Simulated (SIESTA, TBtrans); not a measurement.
# Green-function transport: 9 atomic layers of Ge(001), Ge-terminated, between Au(100) leads (relaxed at zero bias, lead layers held), part 3 of 3

A study of how the conductance of 9 atomic layers of Ge(001), Ge-terminated, between Au(100) leads (relaxed at zero bias, lead layers held) changes with the level of theory. The current runs along the third cell vector; the first and last atoms are layers of the leads.

SIESTA 5.4.2 and TBtrans 5.4.2; PBE, numerical atomic orbitals (DZP), PseudoDojo norm-conserving files converted to PSML; other levels are named step by step (the session's first sound run).

So far, conductance (G₀): step 5 (transmission at zero bias, case PBE, DZP, periodic) 0.278. Also open channels of the lead: step 5 1.92.

## Step 6: Self-consistent junction, 0 V, case basis SZP

This step: PBE, numerical atomic orbitals (SZP), PseudoDojo norm-conserving files converted to PSML; periodic run of the junction (SIESTA 5.4.2).

Changed here: basis SZP. A smaller basis is cheaper as a rule and a larger one more complete; the conductance shows what that is worth. The electrode was run again at this level first.

File DEV.fdf:

```
SystemLabel DEV
NumberOfAtoms 35
NumberOfSpecies 2
%block ChemicalSpeciesLabel
  1 79 Au
  2 32 Ge
%endblock ChemicalSpeciesLabel
LatticeConstant 1.0 Ang
%block LatticeVectors
  4.170000 0.000000 0.000000
  0.000000 4.170000 0.000000
  0.000000 0.000000 39.531663
%endblock LatticeVectors
AtomicCoordinatesFormat Ang
%block AtomicCoordinatesAndAtomicSpecies
  0.000000 0.000000 1.042500 1
  2.085000 2.085000 1.042500 1
  2.085000 0.000000 3.127500 1
  0.000000 2.085000 3.127500 1
  0.000000 0.000000 5.212500 1
  2.085000 2.085000 5.212500 1
  2.085000 0.000000 7.297500 1
  0.000000 2.085000 7.297500 1
  0.000000 -0.000000 9.342425 1
  2.085000 2.085000 9.314581 1
  2.085000 0.000000 11.268085 1
  0.000000 2.085000 11.539775 1
  -0.000000 -0.000000 13.073664 2
  2.085000 0.000000 14.527784 2
  2.085000 2.085000 15.936977 2
  -0.000000 2.085000 17.331698 2
  -0.000000 0.000000 18.723386 2
  2.085000 0.000000 20.114588 2
  2.085000 2.085000 21.510099 2
  0.000000 2.085000 22.919722 2
  -0.000000 0.000000 24.376628 2
  2.085000 -0.000000 25.912327 1
  -0.000000 2.085000 26.186540 1
  0.000000 0.000000 28.124726 1
  2.085000 2.085000 28.153302 1
  2.085000 -0.000000 30.195326 1
  0.000000 2.085000 30.190812 1
  0.000000 0.000000 32.234163 1
  2.085000 2.085000 32.234163 1
  2.085000 0.000000 34.319163 1
  0.000000 2.085000 34.319163 1
  0.000000 0.000000 36.404163 1
  2.085000 2.085000 36.404163 1
  2.085000 0.000000 38.489163 1
  0.000000 2.085000 38.489163 1
%endblock AtomicCoordinatesAndAtomicSpecies
XC.Functional GGA
XC.Authors PBE
PAO.BasisSize SZP
PAO.EnergyShift 0.01 Ry
PAO.SplitNorm 0.15
Mesh.Cutoff 300 Ry
ElectronicTemperature 300 K
Spin non-polarized
MaxSCFIterations 200
SCF.MustConverge true
SCF.DM.Tolerance 0.0001
SCF.H.Tolerance 0.001 eV
SCF.Mixer.Method Pulay
SCF.Mixer.Weight 0.05
SCF.Mixer.History 10
WriteMullikenPop 1
%block kgrid.MonkhorstPack
  6 0 0 0.0
  0 6 0 0.0
  0 0 2 0.0
%endblock kgrid.MonkhorstPack
%block TS.Elecs
  Left
  Right
%endblock TS.Elecs
%block TS.Elec.Left
  HS ELEC.TSHS
  DM-init bulk
  chemical-potential Left
  semi-inf-direction -A3
  electrode-position 1
  bulk true
  Eta 0.0001 eV
  Out-of-core true
  tbt.Out-of-core false
%endblock TS.Elec.Left
%block TS.Elec.Right
  HS ELEC.TSHS
  DM-init bulk
  chemical-potential Right
  semi-inf-direction +A3
  electrode-position end -1
  bulk true
  Eta 0.0001 eV
  Out-of-core true
  tbt.Out-of-core false
%endblock TS.Elec.Right
%block TS.ChemPots
  Left
  Right
%endblock TS.ChemPots
%block TS.ChemPot.Left
  mu V/2
  contour.eq
    begin
      C-Left
      T-Left
    end
%endblock TS.ChemPot.Left
%block TS.Contour.C-Left
  part circle
  from -130.0 eV + V/2 to -10 kT + V/2
  points 40
  method g-legendre
%endblock TS.Contour.C-Left
%block TS.Contour.T-Left
  part tail
  from prev to inf
  points 10
  method g-fermi
%endblock TS.Contour.T-Left
%block TS.ChemPot.Right
  mu -V/2
  contour.eq
    begin
      C-Right
      T-Right
    end
%endblock TS.ChemPot.Right
%block TS.Contour.C-Right
  part circle
  from -130.0 eV - V/2 to -10 kT - V/2
  points 40
  method g-legendre
%endblock TS.Contour.C-Right
%block TS.Contour.T-Right
  part tail
  from prev to inf
  points 10
  method g-fermi
%endblock TS.Contour.T-Right
TS.Elecs.Neglect.Principal true
TS.Contours.Eq.Pole 2.5 eV
%block TS.Contours.nEq
  neq
%endblock TS.Contours.nEq
%block TS.Contour.nEq.neq
  part line
  from -|V|/2 - 5 kT to |V|/2 + 5 kT
  delta 0.02 eV
  method mid-rule
%endblock TS.Contour.nEq.neq
Diag.ParallelOverK true
SaveElectrostaticPotential true
DM.UseSaveDM true
SolutionMethod diagon
TS.HS.Save true
```

Command:

```bash
> OMP_NUM_THREADS=1 mpirun -n 4 siesta DEV.fdf > szp.scf0.out
```

The log of the run:

```text
[...]
initatomlists: Number of atoms, orbitals, and projectors:     35   464   812
siesta: k-grid: Number of k-points = 46
Attempting to read DM from file... Failed...
InitMesh: MESH = 48 x 48 x 432 = 995328
[...]
iscf     Eharris(eV)        E_KS(eV)     FreeEng(eV)     dDmax    Ef(eV) dHmax(eV)
[...]
scf:   24  -126667.990366  -126667.990366  -126668.015441  0.000146 -2.186021  0.003166
   scf:   25  -126667.990364  -126667.990365  -126668.015443  0.000056 -2.185975  0.002690
   scf:   26  -126667.990372  -126667.990369  -126668.015444  0.000100 -2.185990  0.001505
   scf:   27  -126667.990370  -126667.990369  -126668.015445  0.000061 -2.186061  0.000722
[...]
SCF Convergence by DM+H criterion
max |DM_out - DM_in|         :     0.0000614968
max |H_out - H_in|      (eV) :     0.0007218710
SCF cycle converged after 27 iterations
siesta:         Total = -126667.990369
siesta:         Fermi =      -2.186061
Job completed
```

Elapsed: 2.8 min, on 4 MPI ranks of Arm Neoverse V1, shared host; peak memory 1.2 GiB.

This step gave:

```yaml
free_energy: -126668.0154 eV
fermi_energy: -2.186 eV
orbitals: 464
lead_step: -0.02427 eV
```

Counted from each run's Fermi level, the end layer's on-site energies lie 0.024 eV from those of the bulk electrode, a small step on average. The largest force on an atom between the electrode layers is 0.53 eV/Å.

## Step 7: T(E) at 0 V, case basis SZP

This step: PBE, numerical atomic orbitals (SZP), PseudoDojo norm-conserving files converted to PSML; Hamiltonian of the periodic cell between leads' self-energies (TBtrans 5.4.2).

File TBT.fdf:

```
TS.Voltage 0 eV
TBT.HS DEV.TSHS
%block TBT.k
  12 0 0 0.0
  0 12 0 0.0
  0 0 1 0.0
%endblock TBT.k
%block TBT.Contour.line
  from -1.02 eV to 1.02 eV
  delta 0.04 eV
  method mid-rule
%endblock TBT.Contour.line
TBT.T.Bulk true
TBT.DOS.Gf true
TBT.T.Eig 0
TBT.Elecs.Eta 0.0001 eV
%include DEV.fdf
```

Command:

```bash
> OMP_NUM_THREADS=1 mpirun -n 4 tbtrans TBT.fdf > szp.tbt0.out
```

The log of the run:

```text
[set-up: chosen lines alone; mixer, timer, moment and ruler lines and repeats of a warning are left out throughout]
                           *  WELCOME TO TBtrans  *
reinit: Reading from file TBT.fdf
reinit: System Label: DEV
tbt: Number of transport k-points = 74
tbt: Electronic temperature (reference)             =  300.0000 K
tbt: No applied bias
tbt:           >> Electrodes <<
tbt: >> Left
tbt:   Chemical shift                               =    0.000000 eV
tbt:   Electronic temperature                       =  300.000000 K
[...]
tbt:   Electronic temperature                       =  300.000000 K
tbt:   Electrode self-energy imaginary Eta          =  0.1000E-03 eV
ts:              >> TBtrans contour <<
 Left principal cell is perfect!
 Right principal cell is perfect!
Region (19): [A]-device
  [ 9 -- 27 ]
  [ 1 -- 8 ]
  [ 9 -- 14 ]
  [ 28 -- 35 ]
  [ 21 -- 27 ]
Region (4): [TRI] device region
tbt: [memory] sum of electrode and sparse: 6.921 MB
tbt: Estimated file size of DEV.TBT.nc: 6.732 MB
[...]
Currents (ensure entire Fermi function window):
Left -> Right, V [V] / I [A]:  0.00000     V /  0.00000     A
Left -> Right, V [V] / P [W]:  0.00000     V /  0.00000     W
```

It took 2.1 min on 4 MPI ranks; peak memory 0.2 GiB.

This step gave:

```yaml
transmission_at_the_fermi_level: 0.2805
open_channels_of_the_lead: 1.868
conductance: 0.2749 G₀
conductance_per_area: 1.22e14 S/m²
```

One spin. The transmission by energy, zero at the Fermi level:

energy (eV), transmission and a bar from the least value:
```
   -1.000      0.309 ###############
   -0.920      0.275 ##########
   -0.880      0.256 #######
   -0.800      0.228 ###
   -0.720      0.238 #####
   -0.640      0.230 ####
   -0.600      0.225 ###
   -0.520      0.212 #
   -0.440      0.214 #
   -0.360      0.206 
   -0.320      0.205 
   -0.240      0.225 ###
   -0.160      0.249 ######
   -0.120      0.257 #######
   -0.040      0.274 ##########
    0.000      0.280 ###########
    0.040      0.274 ##########
    0.120      0.274 ##########
    0.160      0.282 ###########
    0.240      0.307 ##############
    0.320      0.295 #############
    0.360      0.298 #############
    0.440      0.313 ###############
    0.520      0.326 #################
    0.600      0.356 #####################
    0.640      0.365 ######################
    0.680      0.366 ######################
    0.720      0.338 ###################
    0.800      0.360 ######################
    0.880      0.379 ########################
    0.920      0.394 ##########################
    0.960      0.420 ##############################
    1.000      0.396 ###########################
```

The conductance is 0.275 G0, 0.99 % under that of the case PBE, DZP, periodic. Per area that is a resistance of 0.00816 Ω µm², or 6.97 fΩ m² once the contact resistance of the lead's 1.885 channels (thermal mean) is taken off.

## Step 8: The ladder of levels

This step: transmission of one junction over levels of basis, functional and code, with cost (SIESTA post-processed).

The levels are set side by side. They share one geometry, unless a row names other leads, so they differ by the settings that each row names.

Times from shared hosts. Ladder, by row:

```csv
level,program,"T at E_F, sum over listed spins",conductance (G0),r.m.s. of T(E) from the first row,"core-minutes, all zero-bias steps"
"PBE, DZP, periodic",TBtrans,0.2816,0.2777,0,53.47
basis SZP,TBtrans,0.2805,0.2749,0.01384,20.27
```

1e-10 stands for smaller values and for energies where a level's lead has no channel. Table of transmission by energy, zero at the Fermi level:

```csv
energy (eV),"PBE, DZP, periodic",basis SZP
-1.000,0.307,0.309
-0.920,0.309,0.275
-0.800,0.227,0.228
-0.720,0.244,0.238
-0.600,0.230,0.225
-0.520,0.213,0.212
-0.440,0.210,0.214
-0.320,0.205,0.205
-0.240,0.222,0.225
-0.160,0.247,0.249
-0.040,0.274,0.274
0.000,0.282,0.280
0.040,0.283,0.274
0.160,0.295,0.282
0.240,0.315,0.307
0.320,0.311,0.295
0.440,0.324,0.313
0.520,0.335,0.326
0.600,0.366,0.356
0.720,0.365,0.338
0.800,0.385,0.360
0.920,0.424,0.394
0.960,0.440,0.420
1.000,0.428,0.396
```

## Step 9: Summary of results

```
conductance, PBE, DZP, periodic                                                      : 0.278 G₀
conductance, basis SZP                                                               : 0.275 G₀
largest force component left on a free atom in the relaxation shown, at its settings : 0.0994 eV/Å
```

What this shows: The conductance is 0.278 G0 by PBE, DZP, periodic and spans 0.275 (basis SZP) to 0.278 G0 (PBE, DZP, periodic) over the 2 levels of the ladder counted here; side tests aren't counted. So the choice hardly matters here. In the case PBE, DZP, periodic the junction passes 14 % of what the lead's channels allow. Among rungs that give a conductance the cost spans 20 to 53 core-minutes on shared hosts, where costs within about 30 % count as alike and the number of cycles enters too; among the ladder's rungs the cheapest within 10 % of the conductance by PBE, DZP, periodic is basis SZP, a match at the Fermi level that need not hold over the whole curve. The transverse mesh and the energy step were not refined, so the conductance is not shown to be converged. The barrier is strained to the lead's lattice, with one termination and registry; semilocal functionals give it too small a gap. Spin-orbit coupling is left out. Of the session's 8 records, 1 is not shown: repeated electrode runs and relaxations, cycles of the same form as earlier ones, some side tests of settings, or summaries that rest on unsound runs.

[Logs are printed without paths, hosts, clocks, repeated set-up lines and the standing remarks that a program may print on its own settings, such as how far it seeks lower states.]

[Hosts, paths, dates, database ids (printed as entryN), source tags and the programs' standing remarks are cut or masked in the printed files.]

[The hand estimate by Mott's formula is printed only where it lies within 25 % of the full integral.]
